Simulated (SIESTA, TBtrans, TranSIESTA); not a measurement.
## 3 layers of LiF(001) between Al(100) leads (relaxed at zero bias, lead layers held): electron transport

A study of how the conductance of 3 layers of LiF(001) between Al(100) leads (relaxed at zero bias, lead layers held) changes with the level of theory. The current runs along the third cell vector; the first and last atoms are layers of the leads.

Calculated with SIESTA 5.4.2, TranSIESTA 5.4.2 and TBtrans 5.4.2; PBE, numerical atomic orbitals (DZP), PseudoDojo norm-conserving files converted to PSML; other levels are named step by step, in the first sound run; inputs show where later runs differ.

### 1. Set-up

The cell holds 19 atoms: 13 Al, 3 F and 3 Li. Its edges and angles: a = 2.857 Å, b = 2.857 Å, c = 33.500 Å, α = 90.0°, β = 90.0°, γ = 90.0°. Regions: left electrode layer, 4 atoms (4 Al); scattering region, 11 atoms (5 Al, 3 F and 3 Li); right electrode layer, 4 atoms (4 Al). The structure's axis is c.

### 2. Relaxing the channel

Contact distances set the coupling to the leads, so they are relaxed before any transport step; the lead layers are held so that they stay copies of the electrode cell.

File RELAX.fdf:

```
SystemLabel RELAX
NumberOfAtoms 19
NumberOfSpecies 3
%block ChemicalSpeciesLabel
  1 13 Al
  2 9 F
  3 3 Li
%endblock ChemicalSpeciesLabel
LatticeConstant 1.0 Ang
%block LatticeVectors
  2.856711 0.000000 0.000000
  0.000000 2.856711 0.000000
  0.000000 0.000000 33.500000
%endblock LatticeVectors
AtomicCoordinatesFormat Ang
%block AtomicCoordinatesAndAtomicSpecies
  0.000000 0.000000 1.010000 1
  1.428356 1.428356 3.030000 1
  0.000000 0.000000 5.050000 1
  1.428356 1.428356 7.070000 1
  0.000000 0.000000 9.090000 1
  1.428356 1.428356 11.110000 1
  1.428356 1.428356 13.710000 2
  0.000000 0.000000 13.710000 3
  0.000000 0.000000 15.740000 2
  1.428356 1.428356 15.740000 3
  1.428356 1.428356 17.770000 2
  0.000000 0.000000 17.770000 3
  1.428356 1.428356 20.370000 1
  0.000000 0.000000 22.390000 1
  1.428356 1.428356 24.410000 1
  0.000000 0.000000 26.430000 1
  1.428356 1.428356 28.450000 1
  0.000000 0.000000 30.470000 1
  1.428356 1.428356 32.490000 1
%endblock AtomicCoordinatesAndAtomicSpecies
XC.Functional GGA
XC.Authors PBE
PAO.BasisSize DZP
PAO.EnergyShift 0.01 Ry
PAO.SplitNorm 0.15
Mesh.Cutoff 250 Ry
ElectronicTemperature 800 K
Spin non-polarized
MaxSCFIterations 70
SCF.MustConverge true
SCF.DM.Tolerance 0.001
SCF.H.Tolerance 0.01 eV
SCF.Mixer.Method Pulay
SCF.Mixer.Weight 0.05
SCF.Mixer.History 10
WriteMullikenPop 1
PAO.Polarization.NonPerturbative true
%block kgrid.MonkhorstPack
  6 0 0 0.0
  0 6 0 0.0
  0 0 2 0.0
%endblock kgrid.MonkhorstPack
Diag.ParallelOverK true
MD.TypeOfRun Broyden
MD.Steps 16
MD.MaxForceTol 0.08 eV/Ang
MD.MaxDispl 0.15 Ang
Geometry.Must.Converge false
WriteForces true
WriteMDXmol true
%block Geometry.Constraints
  atom [1 -- 4]
  atom [16 -- 19]
%endblock Geometry.Constraints
```

Command:

```
$ OMP_NUM_THREADS=1 mpirun -n 4 siesta RELAX.fdf > relax.out
```

Output:

```text
[set-up: chosen lines alone; mixer, timer, moment and ruler lines and repeats of a warning are left out throughout]
                           *  WELCOME TO SIESTA  *
reinit: Reading from file RELAX.fdf
reinit: System Label: RELAX
Semicore shell(s) with  2 electrons included in the valence for Li
%block PAO.Basis                 # Define Basis set
# WARNING: This information might be incomplete!
Al                    3                    # Species label, number of l-shells
 n=3   0   2                         # n, l, Nzeta
   6.130      4.449
   1.000      1.000
 n=3   1   2                         # n, l, Nzeta
   7.969      5.883
   1.000      1.000
 n=3   2   1                         # n, l, Nzeta
   7.969
   1.000
F                     3                    # Species label, number of l-shells
 n=2   0   2                         # n, l, Nzeta
   3.215      2.050
   1.000      1.000
 n=2   1   2                         # n, l, Nzeta
   3.929      2.489
   1.000      1.000
 n=3   2   1                         # n, l, Nzeta
   3.929
   1.000
Li                    3                    # Species label, number of l-shells
 n=1   0   1                         # n, l, Nzeta
   2.447
   1.000
 n=2   0   2                         # n, l, Nzeta
   8.986      6.783
   1.000      1.000
 n=2   1   1                         # n, l, Nzeta
   8.986
   1.000
%endblock PAO.Basis
siesta: System type = bulk
initatomlists: Number of atoms, orbitals, and projectors:     19   226   297
redata: Spin configuration                          = none
redata: Mesh Cutoff                                 =   250.0000 Ry
redata: Max. number of SCF Iter                     =       70
Total number of electrons:    69.000000
siesta: k-grid: Number of k-points = 46
  [ 1 -- 4 ]
  [ 16 -- 19 ]
                        Begin Broyden opt. move =      0
Attempting to read DM from file... Failed...
InitMesh: MESH = 30 x 30 x 320 = 288000
InitMesh: Mesh cutoff (required, used) =   250.000   252.181 Ry
[...]
iscf     Eharris(eV)        E_KS(eV)     FreeEng(eV)     dDmax    Ef(eV) dHmax(eV)
   scf:    1    -3374.121426    -3422.225453    -3422.301871  1.258500 -4.671668 22.913829
   scf:    2    -3352.229208    -3406.070479    -3406.151479  0.068896 -4.859170 39.662466
   scf:    3    -3416.893537    -3425.364269    -3425.445434  0.069164 -4.793340 12.781048
   scf:    4    -3426.904351    -3426.311255    -3426.396375  0.012163 -4.886868  7.010319
   scf:    5    -3426.840050    -3426.659504    -3426.748394  0.022934 -5.029207  2.349195
   scf:    6    -3426.786083    -3426.752672    -3426.842806  0.016901 -5.103438  0.406576
   scf:    7    -3426.760250    -3426.758301    -3426.848348  0.004197 -5.111176  0.515270
   scf:    8    -3426.762534    -3426.764296    -3426.854146  0.009035 -5.128507  0.716870
   scf:    9    -3426.771409    -3426.771629    -3426.861534  0.003541 -5.132357  0.319429
   scf:   10    -3426.778890    -3426.775780    -3426.865517  0.009339 -5.141382  0.185343
   scf:   11    -3426.758109    -3426.770290    -3426.859969  0.011936 -5.155111  0.605509
   scf:   12    -3426.777182    -3426.777067    -3426.866633  0.002821 -5.146208  0.082161
[... 38 or more further cycles, with the geometry moves between them ...]
   scf:    1    -3407.199053    -3420.341059    -3420.425313  0.052628 -5.168429 22.348885
   scf:    2   153584.586714    48705.831133    48705.775407 15.101854-10.496121**********
   scf:    3    -4124.357281    -3422.321905    -3422.406753 15.092474 -5.132874 18.847250
   scf:    4    -3426.833843    -3426.593060    -3426.680132  0.033749 -5.160729  3.226570
   scf:    5    -3426.817381    -3426.790963    -3426.877839  0.007808 -5.163170  0.933726
   scf:    6    -3426.807077    -3426.801747    -3426.888606  0.001487 -5.165162  0.317258
   scf:    7    -3426.803694    -3426.803123    -3426.889990  0.000581 -5.166078  0.154508
   scf:    8    -3426.803430    -3426.803304    -3426.890189  0.000428 -5.166987  0.120567
   scf:    9    -3426.803386    -3426.803363    -3426.890268  0.000450 -5.168038  0.078840
   scf:   10    -3426.803234    -3426.803360    -3426.890296  0.000502 -5.169867  0.050163
   scf:   11    -3426.803374    -3426.803391    -3426.890326  0.000183 -5.169587  0.020207
   scf:   12    -3426.803362    -3426.803380    -3426.890331  0.000130 -5.170308  0.007851
SCF Convergence by DM+H criterion
max |DM_out - DM_in|         :     0.0001299638
max |H_out - H_in|      (eV) :     0.0078510519
SCF cycle converged after 12 iterations
[...]
siesta: E_KS(eV) =            -3426.8034
[...]
Max    0.050822    constrained
[...]
outcoor: Relaxed atomic coordinates (Ang):
[...]
siesta: Final energy (eV):
siesta:  Band Struct. =   -1052.939149
siesta:       Kinetic =    2055.749763
siesta:       Hartree =    9182.986695
siesta:         Edftu =       0.000000
siesta:       Eso     =       0.000000
siesta:    Ext. field =       0.000000
siesta:         Exch. =    -887.897009
siesta:         Corr. =     -88.457586
siesta:     Bulk bias =       0.000000
siesta:   Exch.-corr. =    -976.354594
siesta:  Ion-electron =  -20403.171831
siesta:       Ion-ion =    6713.986587
siesta:       Ekinion =       0.000000
siesta: D3 dispersion =       0.000000
siesta:         Total =   -3426.803380
siesta:         Fermi =      -5.170308
siesta: Atomic forces (eV/Ang):
siesta:      1    0.000001    0.000001   -0.002019
siesta:      2   -0.000001   -0.000001   -0.013296
siesta:      3    0.000001    0.000001    0.102091
siesta:      4   -0.000001   -0.000001   -0.167531
siesta:      5    0.000000    0.000000    0.032675
siesta:      6    0.000000    0.000000    0.037206
siesta:      7    0.000000    0.000000    0.033606
siesta:      8   -0.000000   -0.000000    0.037369
siesta:      9   -0.000000   -0.000000   -0.005803
siesta:     10   -0.000000   -0.000000    0.001964
siesta:     11    0.000000    0.000000   -0.036272
siesta:     12   -0.000000   -0.000000   -0.040048
siesta:     13   -0.000000   -0.000000    0.019442
siesta:     14    0.000000    0.000000   -0.030809
siesta:     15   -0.000000   -0.000000   -0.050822
siesta:     16    0.000001    0.000001    0.035877
siesta:     17   -0.000001   -0.000001    0.027652
siesta:     18    0.000001    0.000001   -0.008607
siesta:     19   -0.000001   -0.000001    0.008932
siesta: ----------------------------------------
siesta:    Tot   -0.000000   -0.000000   -0.018393
[...]
WARNING: BASIS_ENTHALPY and BASIS_HARRIS_ENTHALPY files are deprecated. They will be removed in future releases.
[...]
Mulliken Atomic Populations:
Atom #   charge [q] valence [e]  Species
     1     0.000198    2.999802  Al
     2     0.001642    2.998358  Al
     3     0.015387    2.984613  Al
     4     0.025398    2.974602  Al
     5    -0.058257    3.058257  Al
     6     0.074071    2.925929  Al
     7    -0.335442    7.335442  F
     8     0.290544    2.709456  Li
     9    -0.395385    7.395385  F
    10     0.370367    2.629633  Li
    11    -0.336196    7.336196  F
    12     0.291802    2.708198  Li
    13     0.073913    2.926087  Al
    14    -0.065726    3.065726  Al
    15     0.029361    2.970639  Al
    16     0.021241    2.978759  Al
    17     0.000612    2.999388  Al
    18    -0.000603    3.000603  Al
    19    -0.002929    3.002929  Al
--------------------
 Total    -0.000000
[...]
Job completed
Job completed
```

Elapsed: 6.1 min, on 4 MPI ranks of Arm Neoverse N1, shared host; peak memory 1.2 GiB.

Step by step:

```
step  energy less that of the first step (eV)
   1                                   0.0000
   2                                  -0.0034
   3                                  -0.0149
   4                                  -0.0203
```

The atoms that moved most (Å):

```
atom     dx     dy      dz  length
 F11  0.000  0.000  -0.050   0.050
  F7  0.000  0.000   0.048   0.048
Li12  0.000  0.000  -0.042   0.042
 Li8  0.000  0.000   0.041   0.041
Al15  0.000  0.000   0.041   0.041
 Al6  0.000  0.000   0.034   0.034
Al13  0.000  0.000  -0.027   0.027
 Al5  0.000  0.000   0.025   0.025
```

Final coordinates:

```xyz
19
Lattice="2.8567 0.0000 0.0000 0.0000 2.8567 0.0000 0.0000 0.0000 33.5000" Properties=species:S:1:pos:R:3 pbc="T T T"
Al    0.0000    0.0000    1.0100
Al    1.4284    1.4284    3.0300
Al    0.0000    0.0000    5.0500
Al    1.4284    1.4284    7.0700
Al    0.0000    0.0000    9.1146
Al    1.4284    1.4284   11.1440
F     1.4284    1.4284   13.7582
Li    0.0000    0.0000   13.7511
F     0.0000    0.0000   15.7391
Li    1.4284    1.4284   15.7391
F     1.4284    1.4284   17.7205
Li    0.0000    0.0000   17.7283
Al    1.4284    1.4284   20.3430
Al    0.0000    0.0000   22.3861
Al    1.4284    1.4284   24.4506
Al    0.0000    0.0000   26.4300
Al    1.4284    1.4284   28.4500
Al    0.0000    0.0000   30.4700
Al    1.4284    1.4284   32.4900
```

Numbers from this step:

```yaml
free_energy: -3426.8903 eV
fermi_energy: -5.170 eV
orbitals: 226
largest_force_component_on_a_free_atom: 0.05082 eV/Å
geometry_steps: 5
```

The path lists 4 of the run's 5 geometries; the energy of the last one is missing from the table. From the first geometry to the last the energy changes by -0.0262 eV.

### 3. One principal layer of the lead

This step: PBE, numerical atomic orbitals (DZP), PseudoDojo norm-conserving files converted to PSML; periodic bulk run (SIESTA 5.4.2).

System of this step: principal layer of the lead. It takes space group Fm-3m (No. 225, cubic). The conventional cell has a = 4.040 Å, b = 4.040 Å, c = 4.040 Å, α = 90.00°, β = 90.00°, γ = 90.00°. Nearest to Al lie 12 Al at 2.86 Å.

The half-infinite leads enter through self-energies, which come from the Hamiltonian of one bulk principal layer. This run also gives the lead's Fermi level, to which the junction is matched.

File ELEC.fdf:

```
SystemLabel ELEC
NumberOfAtoms 4
NumberOfSpecies 3
%block ChemicalSpeciesLabel
  1 13 Al
  2 9 F
  3 3 Li
%endblock ChemicalSpeciesLabel
LatticeConstant 1.0 Ang
%block LatticeVectors
  2.856711 0.000000 0.000000
  0.000000 2.856711 0.000000
  0.000000 0.000000 8.080000
%endblock LatticeVectors
AtomicCoordinatesFormat Ang
%block AtomicCoordinatesAndAtomicSpecies
  0.000000 0.000000 1.010000 1
  1.428356 1.428356 3.030000 1
  0.000000 0.000000 5.050000 1
  1.428356 1.428356 7.070000 1
%endblock AtomicCoordinatesAndAtomicSpecies
XC.Functional GGA
XC.Authors PBE
PAO.BasisSize DZP
PAO.EnergyShift 0.01 Ry
PAO.SplitNorm 0.15
Mesh.Cutoff 300 Ry
ElectronicTemperature 300 K
Spin non-polarized
MaxSCFIterations 200
SCF.MustConverge true
SCF.DM.Tolerance 0.0001
SCF.H.Tolerance 0.001 eV
SCF.Mixer.Method Pulay
SCF.Mixer.Weight 0.05
SCF.Mixer.History 10
WriteMullikenPop 1
PAO.Polarization.NonPerturbative true
%block kgrid.MonkhorstPack
  10 0 0 0.0
  0 10 0 0.0
  0 0 12 0.0
%endblock kgrid.MonkhorstPack
Diag.ParallelOverK true
TS.HS.Save true
TS.DE.Save true
```

Command:

```
$ OMP_NUM_THREADS=1 mpirun -n 4 siesta ELEC.fdf > dzp.lead.out
```

Output:

```text
[set-up: chosen lines alone; mixer, timer, moment and ruler lines and repeats of a warning are left out throughout]
                           *  WELCOME TO SIESTA  *
reinit: Reading from file ELEC.fdf
reinit: System Label: ELEC
Semicore shell(s) with  2 electrons included in the valence for Li
%block PAO.Basis                 # Define Basis set
# WARNING: This information might be incomplete!
Al                    3                    # Species label, number of l-shells
 n=3   0   2                         # n, l, Nzeta
   6.130      4.449
   1.000      1.000
 n=3   1   2                         # n, l, Nzeta
   7.969      5.883
   1.000      1.000
 n=3   2   1                         # n, l, Nzeta
   7.969
   1.000
F                     3                    # Species label, number of l-shells
 n=2   0   2                         # n, l, Nzeta
   3.215      2.050
   1.000      1.000
 n=2   1   2                         # n, l, Nzeta
   3.929      2.489
   1.000      1.000
 n=3   2   1                         # n, l, Nzeta
   3.929
   1.000
Li                    3                    # Species label, number of l-shells
 n=1   0   1                         # n, l, Nzeta
   2.447
   1.000
 n=2   0   2                         # n, l, Nzeta
   8.986      6.783
   1.000      1.000
 n=2   1   1                         # n, l, Nzeta
   8.986
   1.000
%endblock PAO.Basis
siesta: System type = bulk
initatomlists: Number of atoms, orbitals, and projectors:      4    52    72
redata: Spin configuration                          = none
redata: Mesh Cutoff                                 =   300.0000 Ry
redata: Max. number of SCF Iter                     =      200
Total number of electrons:    12.000000
siesta: k-grid: Number of k-points = 660
Attempting to read DM from file... Failed...
InitMesh: MESH = 30 x 30 x 90 = 81000
InitMesh: Mesh cutoff (required, used) =   300.000   304.798 Ry
[...]
iscf     Eharris(eV)        E_KS(eV)     FreeEng(eV)     dDmax    Ef(eV) dHmax(eV)
   scf:    1     -239.732857     -251.547858     -251.552398  1.131034 -4.500841  0.074082
   scf:    2     -251.548938     -251.548399     -251.552944  0.003595 -4.502513  0.070202
   scf:    3     -251.557580     -251.553121     -251.557740  0.062953 -4.533149  0.000915
   scf:    4     -251.553123     -251.553122     -251.557741  0.000472 -4.533043  0.000516
   scf:    5     -251.553123     -251.553123     -251.557741  0.000199 -4.533286  0.000025
   scf:    6     -251.553123     -251.553123     -251.557741  0.000006 -4.533297  0.000004
SCF Convergence by DM+H criterion
max |DM_out - DM_in|         :     0.0000064441
max |H_out - H_in|      (eV) :     0.0000042271
SCF cycle converged after 6 iterations
[...]
siesta: E_KS(eV) =             -251.5531
[...]
Max    0.000401    constrained
[...]
siesta: Final energy (eV):
siesta:  Band Struct. =    -109.039020
siesta:       Kinetic =      91.805628
siesta:       Hartree =       0.373623
siesta:         Edftu =       0.000000
siesta:       Eso     =       0.000000
siesta:    Ext. field =       0.000000
siesta:         Exch. =    -100.535441
siesta:         Corr. =     -17.319433
siesta:     Bulk bias =       0.000000
siesta:   Exch.-corr. =    -117.854874
siesta:  Ion-electron =     -83.554681
siesta:       Ion-ion =    -142.322819
siesta:       Ekinion =       0.000000
siesta: D3 dispersion =       0.000000
siesta:         Total =    -251.553123
siesta:         Fermi =      -4.533297
[...]
WARNING: BASIS_ENTHALPY and BASIS_HARRIS_ENTHALPY files are deprecated. They will be removed in future releases.
[...]
Mulliken Atomic Populations:
Atom #   charge [q] valence [e]  Species
     1     0.000000    3.000000  Al
     2    -0.000000    3.000000  Al
     3     0.000000    3.000000  Al
     4    -0.000000    3.000000  Al
--------------------
 Total    -0.000000
[...]
Job completed
Job completed
```

It took 26 s on 4 MPI ranks; peak memory 0.78 GiB.

This step gave:

```
free energy                                    : -251.5577 eV
Fermi energy                                   : -4.533 eV
orbitals                                       : 52
largest coupling past the next principal layer : 0 eV
```

SIESTA lists orbital radii in bohr. The longest on the lead's atoms, 7.97 bohr, is 4.22 Å, so two such orbitals overlap up to 8.43 Å; the nearest atoms of layers two apart are 10.30 Å apart. The projectors of the pseudopotentials let the Hamiltonian reach a little farther than the overlap.

The open system couples each principal layer to its neighbours alone. The stored Hamiltonian has no element past the next layer.

(Part 1 of 4 ends here.)

[Logs are printed without paths, hosts, clocks, repeated set-up lines and the standing remarks that a program may print on its own settings, such as how far it seeks lower states.]

[Hosts, paths, dates, database ids (printed as entryN), source tags and the programs' standing remarks are cut or masked in the printed files.]

[The hand estimate by Mott's formula is printed only where it lies within 25 % of the full integral.]
